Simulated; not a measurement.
# Σ5 (310) boundary in bcc Mo: structure and resistance, part 2 of 3

How much does the Σ5 (310) boundary in bcc Mo reflect electrons?

unnamed code; plane-wave DFT, PBE, PAW files; relaxation of a bicrystal slab with its lowest layers held; PAW set soft_1 (the session's first sound run).

So far. Step 2 (Relaxing the bicrystal): The largest force component on a free atom ends at 0.0094 eV/Å, under the tolerance of 0.03, after 6 steps.

**3. Transmission across the boundary**

Bulk layers of each grain are laid under and over the relaxed boundary, and a lead is named in the middle of each, away from the free faces. The mesh across the current, 20×20, is finer than the density's, because channels open and close sharply across the zone. Energies from -0.1 to 0.1 eV in steps of 0.05 eV are too few for the program's thermal sum, so it prints no conductance; for a metal the transmission near the Fermi level serves, at a fraction of the cost.

This step: plane-wave DFT, PBE, PAW files; ballistic transport by layer matching (Landauer), zero bias; boundary relaxed in a short slab, bulk layers laid on; PAW set soft_1.

System of this step: Σ5 (310) boundary in bcc Mo. The cell holds 44 atoms: 44 Mo. Cell: a = 5.219 Å, b = 3.147 Å, c = 51.147 Å, α = 90.0°, β = 90.0°, γ = 72.5°. It derives from Mo. Regions: lower grain, 18 atoms (18 Mo); boundary, 12 atoms (12 Mo); upper grain, 14 atoms (14 Mo). Vacuum lies along c.

File input.yaml:

```yaml
crystal:
  lattice:
    - [5.2187091076, 0.0, 0.0]
    - [0.9488562014, 3.0005467684, 0.0]
    - [0.0, 0.0, 51.1472651599]
  atoms:
    - { symbol: Mo, position: [-9.2000000002, -6.8999999999, 0.0782055499] }
    - { symbol: Mo, position: [-8.8000000002, -6.5999999999, 0.0976624804] }
    - { symbol: Mo, position: [-8.4000000001, -6.2999999999, 0.1171194108] }
    - { symbol: Mo, position: [-8.0000000001, -5.9999999999, 0.1365763412] }
    - { symbol: Mo, position: [-7.6000000001, -5.6999999999, 0.1560332716] }
    - { symbol: Mo, position: [-7.2000000001, -5.3999999999, 0.1754902021] }
    - { symbol: Mo, position: [-6.8000000001, -5.0999999999, 0.1949471325] }
    - { symbol: Mo, position: [-6.4000000001, -4.7999999999, 0.2144040629] }
    - { symbol: Mo, position: [-6.0000000001, -4.4999999999, 0.2338609934] }
    - { symbol: Mo, position: [-5.6000000001, -4.1999999999, 0.2533179238] }
    - { symbol: Mo, position: [-5.2000000001, -3.8999999999, 0.2727748542] }
    - { symbol: Mo, position: [-4.8000000001, -3.6, 0.2922317846] }
    - { symbol: Mo, position: [-4.4000000001, -3.3, 0.3116887151] }
    - { symbol: Mo, position: [-4.0, -3.0, 0.3311456455] }
    - { symbol: Mo, position: [-3.6, -2.7, 0.3506025759] }
    - { symbol: Mo, position: [-3.2, -2.4, 0.3700595063] }
    - { symbol: Mo, position: [-2.8, -2.1, 0.3895164368] }
    - { symbol: Mo, position: [-2.4, -1.8, 0.4089733672] }
    - { symbol: Mo, position: [1.0, 0.5, 0.4284302976] }
    - { symbol: Mo, position: [0.3995557661, 0.8002221169, 0.4477362363] }
    - { symbol: Mo, position: [0.8018860616, 0.0990569692, 0.4676854171] }
    - { symbol: Mo, position: [0.1959079573, 0.4020460214, 0.4874283332] }
    - { symbol: Mo, position: [0.5955483045, 0.7022258478, 0.504665536] }
    - { symbol: Mo, position: [0.0080664049, -0.0040332025, 0.529268501] }
    - { symbol: Mo, position: [0.5966972149, 0.7016513926, 0.5538343545] }
    - { symbol: Mo, position: [0.1959784492, 0.4020107754, 0.5708921789] }
    - { symbol: Mo, position: [0.7996499841, 0.1001750079, 0.5907913683] }
    - { symbol: Mo, position: [0.3950195803, 0.8024902098, 0.6107446017] }
    - { symbol: Mo, position: [0.9979288926, 0.5010355537, 0.6299676141] }
    - { symbol: Mo, position: [0.5999000893, 0.2000499553, 0.6493974241] }
    - { symbol: Mo, position: [-2.8000999107, -2.0999500446, 0.6688543545] }
    - { symbol: Mo, position: [-3.2000999107, -2.3999500446, 0.6883112849] }
    - { symbol: Mo, position: [-3.6000999107, -2.6999500446, 0.7077682154] }
    - { symbol: Mo, position: [-4.0000999107, -2.9999500446, 0.7272251458] }
    - { symbol: Mo, position: [-4.4000999107, -3.2999500446, 0.7466820762] }
    - { symbol: Mo, position: [-4.8000999108, -3.5999500446, 0.7661390066] }
    - { symbol: Mo, position: [-5.2000999108, -3.8999500446, 0.7855959371] }
    - { symbol: Mo, position: [-5.6000999108, -4.1999500446, 0.8050528675] }
    - { symbol: Mo, position: [-6.0000999108, -4.4999500446, 0.8245097979] }
    - { symbol: Mo, position: [-6.4000999108, -4.7999500446, 0.8439667284] }
    - { symbol: Mo, position: [-6.8000999108, -5.0999500446, 0.8634236588] }
    - { symbol: Mo, position: [-7.2000999108, -5.3999500446, 0.8828805892] }
    - { symbol: Mo, position: [-7.6000999108, -5.6999500446, 0.9023375196] }
    - { symbol: Mo, position: [-8.0000999108, -5.9999500446, 0.9217944501] }
kpoints:
  mp_grid: { grid: [8, 8, 1] }
hamiltonian:
  xc: pbe
  pseudopotentials: { kind: paw, paw: { folder: soft_1 } }
scf:
  occupations: { method: fermi_dirac, width: 0.1 }
output:
  transmission:
    leads: [[10, 11], [35, 36]]
    kmesh: [20, 20]
    e_range: [-0.1, 0.1]
    de: 0.05
  write_potential: true
  write_density: true
  volumetric_format: npy
  elf: true
```

Started as:

```console
dft run input.yaml --threads 4 --pin off --max-ram 15360MiB --backend cpu --events-out ev --progress --plain --runs-dir out
```

Numbers of over 12 decimals in the logs are rounded to 6 here.

Output:

```text
[...]
Crystal: 44 atoms, lattice volume = 800.914 Å³
Basis set: ecut = 420 eV, 15747 PW (Γ)
Bands: 370, of which v1, the nominal top of the filled ones, is band 308 counted from 1 (307 counted from 0)
Symmetry: 2 space group operations
[...]
k-points: 21 of 64 (time reversal used)
[...]
SCF iter   1: F=—  HF=-218090.143370 eV  |F-HF|=—  |Δ(HF+E_count)|=         —  Δρ=1.01e-1  dr2=6.17e2  ethr=3.10e-3  ⟨swp⟩=6.0  Hψ=26830  notcnv=0
[...]
SCF iter  12: F=-218058.473461 eV  HF=-218058.473461 eV  |F-HF|=1.53e-8  |Δ(HF+E_count)|=   1.32e-7  Δρ=1.50e-6  dr2=4.86e-8  ethr=1.62e-11  ⟨swp⟩=13.9  Hψ=25027  notcnv=0
SCF 1 converged in 12 iterations: F = -218058.473461 eV  dr2 = 4.86e-8
[...]
transmission: 725 of 7215 steps passed
transmission: 1444 of 7215 steps passed
[...]
transmission: 7215 of 7215 steps passed
WARN: The output density's exchange-correlation potential varies sharply where the density is thin. Do not read a vacuum level from v_tot or v_xc, or from such a field of the output density. On a cell that repeats whose density bears no net charge and no dipole along the vacuum's axis use v_es (v_loc + v_h of the components); under efield.dipole_correction with no amplitude use v_es + v_field, which holds any externa [...]
SCF converged after 12 iterations
Free energy (F): -218058.473461 eV
[...]
Internal energy: -218057.341066 eV  (E = F + TS)
E sigma→0 (E₀):  -218057.907263 eV
Entropy (-TS):   -1.132395 eV (-25.736 meV/atom)
Fermi energy:    17.563733 eV
[...]
--- Band table (eV; the first three rows and the last of 21) ---
  k-point 0: bands = [... 304 lower, 17.3277, 17.4022, 17.4239, 17.4692, 17.4813, 17.4952, 17.5216, 17.5494, ... 58 higher]
  k-point 1: bands = [... 304 lower, 17.0606, 17.1372, 17.2410, 17.3294, 17.3639, 17.3929, 17.4652, 17.5374, ... 58 higher]
  k-point 2: bands = [... 304 lower, 16.7163, 16.8964, 16.9038, 17.0410, 17.3191, 17.4547, 17.4874, 17.6621, ... 58 higher]
  k-point 20: bands = [... 304 lower, 17.4936, 17.5337, 17.5412, 17.6181, 17.6410, 17.6876, 17.7024, 17.7246, ... 58 higher]
--- Transmission ---
  basis      : 141 plane waves across, 65 finite elements along
  points     : 111, standing for a mesh of 20 x 20
  energies   : 5 from -0.100000 to 0.100000 eV about the Fermi level, 0.050000 eV apart; the leads are filled to 0.000000 eV, and channels, transmission and decay are at 0.000000 eV
  crystal 0  : Mo2, at the sites [10, 11], period 1.9903 Å, over 19.90 Å; its Hamiltonian steps by up to 7.8 meV
    offset         : up to 0.0000 Å between an atom of the period and one for which it stands
    channels       : 2.495000e0 a spin
    conductance    : none, the energies end too early or step too widely for 300 K: set another output.transmission.e_range or a lower de, or, where they end at an eighth of basis.ecutwfc, a higher one
    slowest decay  : 0.0223 /Å at (0.4500, 0.3000)
[...]
channels       : 2.485000e0 a spin
[...]
slowest decay  : 0.0243 /Å at (0.4500, 0.3000)
  junction   : crystal 0 to crystal 1, 13.45 to 38.69 Å
    transmission   : 1.367422e0 a spin
[...]
```

Wall time 16 min (4 threads of Arm Neoverse V1, shared host); peak memory 9.1 GiB.

The column dr2 measures how far the density is from self-consistency, as an energy; F and HF (Harris–Foulkes) agree once it is small.

This step gave:

- free energy: -218058.4735 eV
- energy at zero smearing: -218057.9073 eV
- Fermi energy: 17.56 eV
- cell area: 15.66 Å²
- transmission per spin nearest the Fermi level: 1.367
- open channels per spin nearest the Fermi level: 2.495
- open channels per spin, upper lead: 2.485
- step of the lead's potential: 7.8 meV
- step of the upper lead's potential: 11 meV

Per spin. The transmission, zone mean by energy, zero at the Fermi level:

```csv
energy (eV),"transmission, zone mean"
-0.1000,1.29
-0.0500,1.34
0.0000,1.37
0.0500,1.38
0.1000,1.40
```

Per spin. Table of open channels, zone mean by energy, zero at the Fermi level:

```csv
energy (eV),lead,upper lead
-0.1000,2.52,2.52
-0.0500,2.52,2.50
0.0000,2.50,2.48
0.0500,2.58,2.57
0.1000,2.67,2.69
```

Transmission over k1 and k2. At 0.0000 eV from the Fermi level.

Ten even steps from '0' (0.00) to '9' (4.25):
```
23443344322344334432
12220222122322222322
00000000002123321200
21111120001122211000
00000000000111100000
02220002320121023200
21122123343333433212
44456556666366665565
66777567778877765777
78777566899986657778
67775677788777657776
45655666636666556544
22123343333433212211
00023201210232000222
00000011110000000000
20001122211000211111
00021233212000000000
12232222232212220222
22344334432234433443
23444344432344434443
```
Columns: k1 (b1) from -0.5 to 0.45; rows upwards: k2 (b2) from -0.5 to 0.45.

Open channels over k1 and k2. At 0.0000 eV from the Fermi level.

Ten even steps from '_' (0.00) to '@' (7.00):
```
::======++++======::====================
::::::::..::::::::::====::::..::::====::
__............______....::::::::....____
..............______..::::::::::..______
................__................__....
..............::::..............::::....
::::::::::::::::::==::::::::==::::::::::
++++++####++++####++++++++++####++++####
%%%%%%####++####################++####%%
%%@@%%##########%%##%%##%%##########%%@@
%%%%####++####################++####%%%%
++####++++####++++++++++####++++####++++
::::::::::::==::::::::==::::::::::::::::
......::::..............::::............
......__................__..............
..______..::::::::::..______............
______....::::::::....______............
::::====::::..::::====::::::::::..::::::
::====================::======++++======
::======++==++======::======++==++======
```
Columns: k1 (b1) from -0.5 to 0.45; rows upwards: k2 (b2) from -0.5 to 0.45.

Electrostatic potential energy in the cb plane at fractional x = 0.000, with atoms of Mo within 0.2 Å of it. With pseudopotentials it is smooth inside the atoms' cores, unlike the true potential.

Ten even steps from '0' (-53 eV) to '9' (21 eV), each cell a mean:
```
99984001589998889999999988899984001589999999
99987435799998899876689998899997435799999999
88999888998889999731148999888999888999999999
77899999998788998610027999877899999999999999
88899999998888999620037999888899999999999999
89998667899889999853468999888998667899999999
99985213689998889988889988899985212689999999
99973000589998789999999887899983000489999999
```
Columns run along c (16.0 Å, from fractional 0.69 to 1.00 of the cell; values clipped at the 3rd and 97th percentile), rows up along b (3.1 Å). Atoms in or near the plane, at fractional coordinates: Mo at (0.73, 0.00), Mo at (0.82, 0.50), Mo at (0.92, 0.00).

ELF in the cb plane at fractional x = 0.000, with atoms of Mo within 0.2 Å of it. It is the smooth field of the valence electrons, not physical close to the nuclei.

Ten even steps from '0' (0.00) to '9' (0.70), each cell a mean:
```
45437989635533223543345323345537989720000000
44444786444444334434434433444545787521100000
32343223443334554489973454432344333333210000
32246545532233553596894364332245444555421000
32245334542233553498984464332245333444321000
33443443344334444367753444433444455322110000
45536999535543334432234323345546999621000000
46438869635533223554465223335538969820000000
```
Columns run along c (16.0 Å, from fractional 0.69 to 1.00 of the cell), rows up along b (3.1 Å). Atoms in or near the plane, at fractional coordinates: Mo at (0.73, 0.00), Mo at (0.82, 0.50), Mo at (0.92, 0.00).

Valence density in the cb plane at fractional x = 0.000, with atoms of Mo within 0.2 Å of it. It is the smooth field of the valence electrons, not physical close to the nuclei.

Values in e/Å³, 5 rows by 16 columns, each cell a mean:
```
0.3 1.6 4.3 0.5 0.4 0.4 0.3 0.4 0.3 0.4 0.3 2.3 3.7 0.2 0.0 0.0
0.4 0.4 0.6 0.3 0.4 0.3 1.6 3.2 0.4 0.4 0.4 0.5 0.5 0.1 0.0 0.0
0.5 0.3 0.3 0.3 0.5 0.3 2.7 5.4 0.5 0.4 0.4 0.3 0.2 0.1 0.0 0.0
0.4 0.6 1.3 0.4 0.4 0.3 1.0 1.9 0.4 0.4 0.3 0.8 1.1 0.1 0.0 0.0
0.3 2.0 5.4 0.6 0.4 0.5 0.3 0.3 0.3 0.5 0.3 3.0 4.7 0.2 0.0 0.0
```
Columns run along c (16.0 Å, from fractional 0.69 to 1.00 of the cell), rows up along b (3.1 Å). Atoms in or near the plane, at fractional coordinates: Mo at (0.73, 0.00), Mo at (0.82, 0.50), Mo at (0.92, 0.00).

Over the solved energies the transmission per spin lies between 1.29 and 1.40, out of 2.56 channels of the lead on average (up to 2.67).

**4. Specific resistance**

This step: plane-wave DFT, PBE, PAW files; ballistic transport by layer matching (Landauer), zero bias; specific resistance of the boundary; PAW set soft_1.

Numbers from this step:

- area resistance: 0.7001 fΩ m²
- T over the leads' mean channel count: 0.5306

Averaged over the energies near the Fermi level, 53.1 % of the channels pass, which makes 0.700 fΩ m².

By hand, with T and the leads' channels N averaged over the energies near the Fermi level: RA = A (h/2e²)(1/T − ½[1/N₁ + 1/N₂]) = 15.66×10⁻²⁰ m² × 12 906 Ω × (1/1.355 − ½[1/2.555 + 1/2.552]) = 0.700 fΩ m².

[end of part 2 of 3]

[Logs are printed without paths, hosts, clocks, repeated set-up lines and the standing remarks that a program may print on its own settings, such as how far it seeks lower states.]

[Hosts, paths, dates, database ids (printed as entryN), source tags and the programs' standing remarks are cut or masked in the printed files.]
